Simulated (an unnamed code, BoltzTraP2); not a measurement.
# KNaF2 (invented, alpha-NaFeO2 type): band edges against volume, part 3 of 4

Aim: follow the gap, extrema and masses of KNaF2 (invented, alpha-NaFeO2 type) with volume. The cell was relaxed beforehand at this level; its volume lies 5.0 % under that of the starting entry.

unnamed code; DFT PBEsol, scalar-relativistic, plane waves, PAW.

So far, gap on the ground-state mesh (eV): step 2 (tighter thresholds) 6.08; step 3 (curvature at the band edges) 6.08; step 6 (effective masses, V/V0 1.06) 5.81.

### Step 9. Curvature at the band edges, V/V0 1.03

File input.yaml:

```yaml
crystal:
  lattice:
    - [1.767358401, 1.0203848486, 5.8551024339]
    - [-1.767358401, 1.0203848486, 5.8551024339]
    - [0.0, -2.0407696971, 5.8551024339]
  atoms:
    - { symbol: Na, position: [1.0, 0.0, 0.0] }
    - { symbol: K, position: [0.5, 0.5, 0.5] }
    - { symbol: F, position: [0.2596519025, 0.2596519025, 0.2596519025] }
    - { symbol: F, position: [0.7403480975, 0.7403480975, 0.7403480975] }
kpoints:
  mp_grid: { grid: [9, 9, 9] }
hamiltonian:
  xc: pbesol
scf:
  occupations: { method: gaussian, width: 0.01 }
  n_extra_bands: 10
output:
  eigenvalues: true
  eigenstates:
    kpoints:
      - [0.0, 0.0, 0.0]
      - [0.002250271, -0.002250271, 0.0]
      - [0.001299194, 0.001299194, -0.002598389]
      - [0.007454948, 0.007454948, 0.007454948]
      - [0.002509851, -0.000672512, -0.001837338]
      - [0.000672512, -0.002509851, 0.001837338]
      - [0.006862626, 0.003680263, 0.005271444]
      - [-0.003680263, -0.006862626, -0.005271444]
      [... 151 more points cut here ...]
checkpoint:
  read: start.run
  write: ck
  compress: false
  write_wavefunctions: false
  write_every: 100000
```

Started as:

```console
> dft run input.yaml --threads 4 --pin off --max-ram 8192MiB --backend cpu --events-out ev --progress --plain --runs-dir out
```

Numbers of over 12 decimals in the logs are rounded to 6 here.

The program printed:

```text
[...]
Crystal: 4 atoms, lattice volume = 63.354 Å³
Basis set: ecut = 420 eV, 1231 PW (Γ), FFT grids on a1−a3, a2−a3, a3
Bands: 26, of which v1, the nominal top of the filled ones, is band 16 counted from 1 (15 counted from 0)
Symmetry: 12 space group operations
[...]
k-points: 85 of 729
[...]
--- Band table (eV; the first three rows and the last of 85) ---
  k-point 0: bands = [... 12 lower, 0.8740, 1.1668, 1.1668, 1.2125, 7.1571, 10.3939, 11.4965, 12.5637, ... 6 higher]
  k-point 1: bands = [... 12 lower, 0.8656, 1.0208, 1.1496, 1.1758, 7.5185, 10.5321, 11.3402, 12.5960, ... 6 higher]
  k-point 2: bands = [... 12 lower, 0.7811, 0.8379, 1.0885, 1.1129, 8.4366, 10.5273, 11.4054, 12.7235, ... 6 higher]
  k-point 84: bands = [... 12 lower, 0.9821, 1.0233, 1.0306, 1.0307, 8.8644, 9.0814, 11.1309, 12.1673, ... 6 higher]
[key lines of the parts left out:]
SCF converged after 3 iterations
Free energy (F): -4597.891975 eV
Fermi energy:    4.184793 eV
```

Elapsed: 3.1 s, on 4 threads of Arm Neoverse V2, shared host; peak memory 0.39 GiB; 12 s of CPU time.

Principal masses from central differences at 0.008 and 0.03 1/Å; none where several bands meet, where no mass tensor could be fitted or where the gap at the point is too small for a parabola. Band extrema:

| band | point | k1 | k2 | k3 | valleys in the zone | degeneracy | E - E_VBM (eV) | direct gap there (eV) | m1 (m_e) | m2 (m_e) | m3 (m_e) | DOS mass of one valley (m_e) | conductivity mass (m_e) | non-parabolicity (1/eV) |
| --- | --- | --- | --- | --- | --- | --- | --- | --- | --- | --- | --- | --- | --- | --- |
| conduction | Γ | 0 | 0 | 0 | 1 | 1 | 5.945 | 5.945 | 0.537 | 0.537 | 0.56 | 0.545 | 0.545 | - |
| valence | Γ | 0 | 0 | 0 | 1 | 1 | 0 | 5.945 | 1.29 | 5.11 | 5.11 | 3.23 | 2.58 | - |
| valence | (0.24,0.36,0.61) | 0.2418 | 0.3569 | -0.39 | 12 | 1 | -0.0995 | 8.958 | 2.25 | 8.62 | 16.6 | 6.86 | 4.83 | - |

At V/V0 = 1.03 the gap is 5.94 eV, from Γ to Γ, against 5.81 eV (Γ to Γ) at 1.06.

### Step 10. Another volume, V/V0 0.97

The next volume of the series.

The cell differs from the one that the last finished run ended in (a 6.201 → 6.082 Å, b 6.201 → 6.082 Å, c 6.201 → 6.082 Å).

File input.yaml:

```yaml
crystal:
  lattice:
    - [1.7315642117, 0.9997190638, 5.7443522289]
    - [-1.7315642117, 0.9997190638, 5.7443522289]
    - [0.0, -1.9994381275, 5.744352229]
  atoms:
    - { symbol: Na, position: [1.0, 0.0, 0.0] }
    - { symbol: K, position: [0.5, 0.5, 0.5] }
    - { symbol: F, position: [0.2600061233, 0.2600061233, 0.2600061233] }
    - { symbol: F, position: [0.7399938767, 0.7399938767, 0.7399938767] }
kpoints:
  mp_grid: { grid: [9, 9, 9] }
hamiltonian:
  xc: pbesol
scf:
  occupations: { method: gaussian, width: 0.02 }
output:
  forces: true
  stress: true
  eigenvalues: true
relax:
  adjacent_minimum: "off"
  f_tol: 0.001
  max_steps: 60
  cell: { stress_tol: 0.02, fix: [volume] }
```

The program printed:

```text
[...]
Crystal: 4 atoms, lattice volume = 59.664 Å³
Basis set: ecut = 420 eV, 1165 PW (Γ), FFT grids on a1−a3, a2−a3, a3, exchange–correlation on 48×48×90 points (8 copies of the dense FFT grid, shifted against one another)
Bands: 20, of which v1, the nominal top of the filled ones, is band 16 counted from 1 (15 counted from 0)
Symmetry: 12 space group operations
[...]
--- Relaxed structure (3 steps of the walk, 3 accepted, 1 SCFs on fresh bases) ---
[...]
cell:  # Å, volume = 59.6635 Å³
    - [1.730419, 0.999058, 5.751960]
    - [-1.730419, 0.999058, 5.751960]
    - [0, -1.998115, 5.751960]
  atoms:
    - { symbol: Na, position: [1.0, 0.0, 5.551115123125783e-17] }
    - { symbol: K, position: [0.5, 0.5, 0.5] }
    - { symbol: F, position: [0.260364, 0.260364, 0.260364] }
    - { symbol: F, position: [0.739636, 0.739636, 0.739636] }
[key lines of the parts left out:]
SCF converged after 6 iterations
Free energy (F): -4597.891042 eV
Fermi energy:    4.787954 eV
P = ⅓ Tr σ = 1.2608 GPa (12.608 kbar)
```

Elapsed: 4.4 s, on 4 threads; peak memory 0.4 GiB.

Relaxation path:

| step | energy less that of the first step (eV) | largest force component (eV/Å) | pressure (GPa) | volume (Å³) |
| --- | --- | --- | --- | --- |
| 1 | 0.0000 | 0.0379 | 1.31 | 59.66 |
| 2 | -0.0003 | 0.0035 | 1.27 | 59.66 |
| 3 | -0.0003 | 0.0000 | 1.26 | 59.66 |
| 4* | -0.0003 | 0.0001 | 1.26 | 59.66 |

Relaxation steps marked * repeat the geometry before them on a plane-wave basis chosen anew for their cell, so energy and pressure can jump there.

The run keeps the 12 symmetry operations that it works with, so distortions that break them were not tested.

| conventional cell, symmetrised | before | after | change |
| --- | --- | --- | --- |
| a (Å) | 3.463 | 3.461 | -0.1 % |
| b (Å) | 3.463 | 3.461 | -0.1 % |
| c (Å) | 17.233 | 17.256 | +0.1 % |
| volume (Å³/atom) | 14.92 | 14.92 | +0.0 % |

The relaxed structure:

```cif
data_structure
_symmetry_space_group_name_H-M 'P 1'
_symmetry_Int_Tables_number 1
_cell_length_a 6.0891
_cell_length_b 6.0891
_cell_length_c 6.0891
_cell_angle_alpha 33.020
_cell_angle_beta 33.020
_cell_angle_gamma 33.020
_cell_volume 59.66
loop_
_atom_site_label
_atom_site_type_symbol
_atom_site_fract_x
_atom_site_fract_y
_atom_site_fract_z
_atom_site_occupancy
Na1 Na 0.00000 0.00000 0.00000 1
K2 K 0.50000 0.50000 0.50000 1
F3 F 0.26036 0.26036 0.26036 1
F4 F 0.73964 0.73964 0.73964 1
```

The cell grew by 0.0 % in volume. From the first step to the last the energy fell by 0.000 eV, across changes of basis, and the largest move was 0.006 Å (F3 and 1 other atom alike).

### Step 11. Bands over the whole zone, V/V0 0.97

File input.yaml:

```yaml
crystal:
  lattice:
    - [1.7304186693, 0.9990576846, 5.7519603039]
    - [-1.7304186693, 0.9990576846, 5.7519603039]
    - [0.0, -1.9981153689, 5.751960304]
  atoms:
    - { symbol: Na, position: [1.0, 0.0, 0.0] }
    - { symbol: K, position: [0.5, 0.5, 0.5] }
    - { symbol: F, position: [0.2603637775, 0.2603637775, 0.2603637775] }
    - { symbol: F, position: [0.7396362225, 0.7396362225, 0.7396362225] }
kpoints:
  mp_grid: { grid: [9, 9, 9] }
  band_path:
    path:
      - [[0.0, 0.0, 0.0], [0.5, 0.5, 0.5], [0.8132212, 0.1867788, 0.5]]
      - [[0.5, -0.1867788, 0.1867788], [0.5, 0.0, 0.0], [0.0, 0.0, 0.0], [0.3433894, -0.3433894, 0.0]]
      - [[0.6566106, 0.0, 0.3433894], [0.5, 0.0, 0.5], [0.0, 0.0, 0.0]]
    npoints: 8
hamiltonian:
  xc: pbesol
scf:
  occupations: { method: gaussian, width: 0.01 }
  n_extra_bands: 10
output:
  eigenvalues: true
  boltztrap: { nscf_kmesh: [18, 18, 18] }
checkpoint:
  read: start.run
  write: ck
  compress: false
  write_wavefunctions: false
  write_every: 100000
```

The program printed:

```text
[...]
Crystal: 4 atoms, lattice volume = 59.664 Å³
Basis set: ecut = 420 eV, 1165 PW (Γ), FFT grids on a1−a3, a2−a3, a3
Bands: 26, of which v1, the nominal top of the filled ones, is band 16 counted from 1 (15 counted from 0)
Symmetry: 12 space group operations
[...]
k-points: 85 of 729
[...]
--- Band table (eV; the first three rows and the last of 85) ---
  k-point 0: bands = [... 12 lower, 1.2837, 1.6151, 1.6151, 1.6711, 7.9051, 10.9972, 12.3216, 13.1547, ... 6 higher]
  k-point 1: bands = [... 12 lower, 1.2756, 1.4543, 1.5961, 1.6290, 8.2863, 11.1491, 12.0586, 13.2723, ... 6 higher]
  k-point 2: bands = [... 12 lower, 1.2010, 1.2465, 1.5307, 1.5563, 9.2455, 11.1259, 12.0557, 13.4669, ... 6 higher]
  k-point 84: bands = [... 12 lower, 1.4037, 1.4588, 1.4644, 1.4698, 9.6232, 9.9206, 11.7053, 12.7518, ... 6 higher]
[key lines of the parts left out:]
SCF converged after 3 iterations
Free energy (F): -4597.891177 eV
Fermi energy:    4.788111 eV
```

The job ended after 6.5 s (4 threads; peak memory 0.6 GiB).

### Step 12. Curvature at the band edges, V/V0 0.97

input.yaml, the sections that differ from step 11:

```yaml
kpoints:
  mp_grid: { grid: [9, 9, 9] }
output:
  eigenvalues: true
  eigenstates:
    kpoints:
      - [0.0, 0.0, 0.0]
      - [0.002203237, -0.002203237, 0.0]
      - [0.00127204, 0.00127204, -0.00254408]
      - [0.007323623, 0.007323623, 0.007323623]
      - [0.002457392, -0.000658456, -0.001798936]
      - [0.000658456, -0.002457392, 0.001798936]
      - [0.006736508, 0.00362066, 0.005178584]
      - [-0.00362066, -0.006736508, -0.005178584]
      [... 151 more points cut here ...]
# crystal, hamiltonian, scf, checkpoint: as in step 11
```

The program printed:

```text
[...]
Crystal: 4 atoms, lattice volume = 59.664 Å³
Basis set: ecut = 420 eV, 1165 PW (Γ), FFT grids on a1−a3, a2−a3, a3
Bands: 26, of which v1, the nominal top of the filled ones, is band 16 counted from 1 (15 counted from 0)
Symmetry: 12 space group operations
[...]
k-points: 85 of 729
[...]
--- Band table (eV; the first three rows and the last of 85) ---
  k-point 0: bands = [... 12 lower, 1.2837, 1.6151, 1.6151, 1.6711, 7.9051, 10.9972, 12.3216, 13.1547, ... 6 higher]
  k-point 1: bands = [... 12 lower, 1.2756, 1.4543, 1.5961, 1.6290, 8.2863, 11.1491, 12.0586, 13.2723, ... 6 higher]
  k-point 2: bands = [... 12 lower, 1.2010, 1.2465, 1.5307, 1.5563, 9.2455, 11.1259, 12.0557, 13.4669, ... 6 higher]
  k-point 84: bands = [... 12 lower, 1.4037, 1.4588, 1.4644, 1.4698, 9.6232, 9.9206, 11.7053, 12.7518, ... 6 higher]
[key lines of the parts left out:]
SCF converged after 3 iterations
Free energy (F): -4597.891177 eV
Fermi energy:    4.788111 eV
```

Elapsed: 2.9 s, on 4 threads; peak memory 0.38 GiB.

At V/V0 = 0.97 the gap is 6.23 eV, from Γ to Γ, against 5.94 eV (Γ to Γ) at 1.03.

### Step 13. Another volume, V/V0 0.94

The next volume of the series.

The cell differs from the one that the last finished run ended in (a 6.089 → 6.019 Å, b 6.089 → 6.019 Å, c 6.089 → 6.019 Å).

File input.yaml:

```yaml
crystal:
  lattice:
    - [1.7135257727, 0.9893045661, 5.6845108748]
    - [-1.7135257727, 0.9893045661, 5.6845108748]
    - [0.0, -1.9786091322, 5.6845108748]
  atoms:
    - { symbol: Na, position: [1.0, 0.0, 0.0] }
    - { symbol: K, position: [0.5, 0.5, 0.5] }
    - { symbol: F, position: [0.2600061233, 0.2600061233, 0.2600061233] }
    - { symbol: F, position: [0.7399938767, 0.7399938767, 0.7399938767] }
kpoints:
  mp_grid: { grid: [9, 9, 9] }
hamiltonian:
  xc: pbesol
scf:
  occupations: { method: gaussian, width: 0.02 }
output:
  forces: true
  stress: true
  eigenvalues: true
relax:
  adjacent_minimum: "off"
  f_tol: 0.001
  max_steps: 60
  cell: { stress_tol: 0.02, fix: [volume] }
```

The program printed:

```text
[...]
Crystal: 4 atoms, lattice volume = 57.818 Å³
Basis set: ecut = 420 eV, 1111 PW (Γ), FFT grids on a1−a3, a2−a3, a3, exchange–correlation on 48×48×90 points (8 copies of the dense FFT grid, shifted against one another)
Bands: 20, of which v1, the nominal top of the filled ones, is band 16 counted from 1 (15 counted from 0)
Symmetry: 12 space group operations
[...]
--- Relaxed structure (4 steps of the walk, 4 accepted, 2 SCFs on fresh bases) ---
[...]
cell:  # Å, volume = 57.8183 Å³
    - [1.710746, 0.987699, 5.703002]
    - [-1.710746, 0.987699, 5.703002]
    - [0, -1.975399, 5.703002]
  atoms:
    - { symbol: Na, position: [1.0, -1.1102230246251565e-16, 0.0] }
    - { symbol: K, position: [0.5, 0.5, 0.5] }
    - { symbol: F, position: [0.260730, 0.260730, 0.260730] }
    - { symbol: F, position: [0.739270, 0.739270, 0.739270] }
[key lines of the parts left out:]
SCF converged after 6 iterations
Free energy (F): -4597.868160 eV
Fermi energy:    5.123490 eV
P = ⅓ Tr σ = 2.7582 GPa (27.582 kbar)
```

Elapsed: 6.5 s, on 4 threads; peak memory 0.4 GiB.

Step by step:

| step | energy less that of the first step (eV) | largest force component (eV/Å) | pressure (GPa) | volume (Å³) |
| --- | --- | --- | --- | --- |
| 1 | 0.0000 | 0.0819 | 2.87 | 57.82 |
| 2 | -0.0011 | 0.0108 | 2.77 | 57.82 |
| 3 | -0.0011 | 0.0000 | 2.76 | 57.82 |
| 4* | -0.0011 | 0.0000 | 2.76 | 57.82 |
| 5 | -0.0011 | 0.0006 | 2.76 | 57.82 |
| 6* | -0.0011 | 0.0006 | 2.76 | 57.82 |

Relaxation steps marked * repeat the geometry before them on a plane-wave basis chosen anew for their cell, so energy and pressure can jump there.

The run keeps the 12 symmetry operations that it works with, so distortions that break them were not tested.

| conventional cell, symmetrised | before | after | change |
| --- | --- | --- | --- |
| a (Å) | 3.427 | 3.421 | -0.2 % |
| b (Å) | 3.427 | 3.421 | -0.2 % |
| c (Å) | 17.054 | 17.109 | +0.3 % |
| volume (Å³/atom) | 14.45 | 14.45 | -0.0 % |

The atoms that moved most (Å, as changes of fractional coordinates times the final cell):

| atom | dx | dy | dz | length |
| --- | --- | --- | --- | --- |
| F3 | 0.000 | 0.000 | 0.012 | 0.012 |
| F4 | 0.000 | 0.000 | -0.012 | 0.012 |

The relaxed structure:

```xyz
4
Lattice="1.7107 0.9877 5.7030 -1.7107 0.9877 5.7030 0.0000 -1.9754 5.7030" Properties=species:S:1:pos:R:3 pbc="T T T"
Na    1.7107    0.9877    5.7030
K     0.0000    0.0000    8.5545
F     0.0000    0.0000    4.4608
F     0.0000    0.0000   12.6482
```

The relaxation ends with a largest force component of 6.2e-4 eV/Å.

### Step 14. Band mesh and path, V/V0 0.94

File input.yaml:

```yaml
crystal:
  lattice:
    - [1.7107455701, 0.9876994154, 5.70300215]
    - [-1.7107455701, 0.9876994154, 5.70300215]
    - [0.0, -1.9753988308, 5.70300215]
  atoms:
    - { symbol: Na, position: [1.0, 0.0, 0.0] }
    - { symbol: K, position: [0.5, 0.5, 0.5] }
    - { symbol: F, position: [0.2607296732, 0.2607296732, 0.2607296732] }
    - { symbol: F, position: [0.7392703268, 0.7392703268, 0.7392703268] }
kpoints:
  mp_grid: { grid: [9, 9, 9] }
  band_path:
    path:
      - [[0.0, 0.0, 0.0], [0.5, 0.5, 0.5], [0.81333696, 0.18666304, 0.5]]
      - [[0.5, -0.18666304, 0.18666304], [0.5, 0.0, 0.0], [0.0, 0.0, 0.0], [0.34333152, -0.34333152, 0.0]]
      - [[0.65666848, 0.0, 0.34333152], [0.5, 0.0, 0.5], [0.0, 0.0, 0.0]]
    npoints: 8
hamiltonian:
  xc: pbesol
scf:
  occupations: { method: gaussian, width: 0.01 }
  n_extra_bands: 10
output:
  eigenvalues: true
  boltztrap: { nscf_kmesh: [18, 18, 18] }
checkpoint:
  read: start.run
  write: ck
  compress: false
  write_wavefunctions: false
  write_every: 100000
```

The program printed:

```text
[...]
Crystal: 4 atoms, lattice volume = 57.818 Å³
Basis set: ecut = 420 eV, 1117 PW (Γ), FFT grids on a1−a3, a2−a3, a3
Bands: 26, of which v1, the nominal top of the filled ones, is band 16 counted from 1 (15 counted from 0)
Symmetry: 12 space group operations
[...]
k-points: 85 of 729
[...]
--- Band table (eV; the first three rows and the last of 85) ---
  k-point 0: bands = [... 12 lower, 1.5136, 1.8654, 1.8654, 1.9266, 8.3206, 11.3190, 12.7728, 13.4762, ... 6 higher]
  k-point 1: bands = [... 12 lower, 1.5054, 1.6964, 1.8456, 1.8812, 8.7128, 11.4786, 12.4415, 13.6493, ... 6 higher]
  k-point 2: bands = [... 12 lower, 1.4367, 1.4760, 1.7767, 1.8041, 9.6936, 11.4471, 12.4073, 13.8725, ... 6 higher]
  k-point 84: bands = [... 12 lower, 1.6393, 1.7020, 1.7078, 1.7161, 10.0320, 10.3863, 12.0217, 13.0693, ... 6 higher]
[key lines of the parts left out:]
SCF converged after 3 iterations
Free energy (F): -4597.868287 eV
Fermi energy:    5.123633 eV
```

The job ended after 6.3 s (4 threads; peak memory 0.59 GiB; 24 s of CPU time).

### Step 15. Effective masses, V/V0 0.94

input.yaml, the sections that differ from step 14:

```yaml
kpoints:
  mp_grid: { grid: [9, 9, 9] }
output:
  eigenvalues: true
  eigenstates:
    kpoints:
      - [0.0, 0.0, 0.0]
      - [0.002178189, -0.002178189, 0.0]
      - [0.001257578, 0.001257578, -0.002515156]
      - [0.007261288, 0.007261288, 0.007261288]
      - [0.002429454, -0.00065097, -0.001778484]
      - [0.00065097, -0.002429454, 0.001778484]
      - [0.006674718, 0.003594294, 0.005134506]
      - [-0.003594294, -0.006674718, -0.005134506]
      [... 151 more points cut here ...]
# crystal, hamiltonian, scf, checkpoint: as in step 14
```

The program printed:

```text
[...]
Crystal: 4 atoms, lattice volume = 57.818 Å³
Basis set: ecut = 420 eV, 1117 PW (Γ), FFT grids on a1−a3, a2−a3, a3
Bands: 26, of which v1, the nominal top of the filled ones, is band 16 counted from 1 (15 counted from 0)
Symmetry: 12 space group operations
[...]
k-points: 85 of 729
[...]
--- Band table (eV; the first three rows and the last of 85) ---
  k-point 0: bands = [... 12 lower, 1.5136, 1.8654, 1.8654, 1.9266, 8.3206, 11.3190, 12.7728, 13.4762, ... 6 higher]
  k-point 1: bands = [... 12 lower, 1.5054, 1.6964, 1.8456, 1.8812, 8.7128, 11.4786, 12.4415, 13.6493, ... 6 higher]
  k-point 2: bands = [... 12 lower, 1.4367, 1.4760, 1.7767, 1.8041, 9.6936, 11.4471, 12.4073, 13.8725, ... 6 higher]
  k-point 84: bands = [... 12 lower, 1.6393, 1.7020, 1.7078, 1.7161, 10.0320, 10.3863, 12.0217, 13.0693, ... 6 higher]
[key lines of the parts left out:]
SCF converged after 3 iterations
Free energy (F): -4597.868287 eV
Fermi energy:    5.123633 eV
```

Run time: 2.6 s. Hardware: 4 threads; peak memory 0.38 GiB; 9.4 s of CPU time.

Principal masses from central differences at 0.008 and 0.03 1/Å; none where several bands meet, where no mass tensor could be fitted or where the gap at the point is too small for a parabola. Band extrema:

| band | point | k1 | k2 | k3 | valleys in the zone | degeneracy | E - E_VBM (eV) | direct gap there (eV) | m1 (m_e) | m2 (m_e) | m3 (m_e) | DOS mass of one valley (m_e) | conductivity mass (m_e) | non-parabolicity (1/eV) |
| --- | --- | --- | --- | --- | --- | --- | --- | --- | --- | --- | --- | --- | --- | --- |
| conduction | Γ | 0 | 0 | 0 | 1 | 1 | 6.394 | 6.394 | 0.526 | 0.526 | 0.558 | 0.537 | 0.536 | - |
| valence | Γ | 0 | 0 | 0 | 1 | 1 | 0 | 6.394 | 1.22 | 4.44 | 4.46 | 2.89 | 2.36 | - |
| valence | (0.25,0.36,0.62) | 0.2457 | 0.364 | -0.3783 | 12 | 1 | -0.1003 | 9.219 | 1.93 | 7.47 | 17.5 | 6.32 | 4.23 | - |

At V/V0 = 0.94 the gap is 6.39 eV, from Γ to Γ, against 6.23 eV (Γ to Γ) at 0.97.

(Continued in part 4 of 4.)

[Launcher and loader lines and one remark on files are left out of these logs.]

[Logs are printed without paths, hosts, clocks, repeated set-up lines and the standing remarks that a program may print on its own settings, such as how far it seeks lower states.]

[Hosts, paths, dates, database ids (printed as entryN), source tags and the programs' standing remarks are cut or masked in the printed files.]
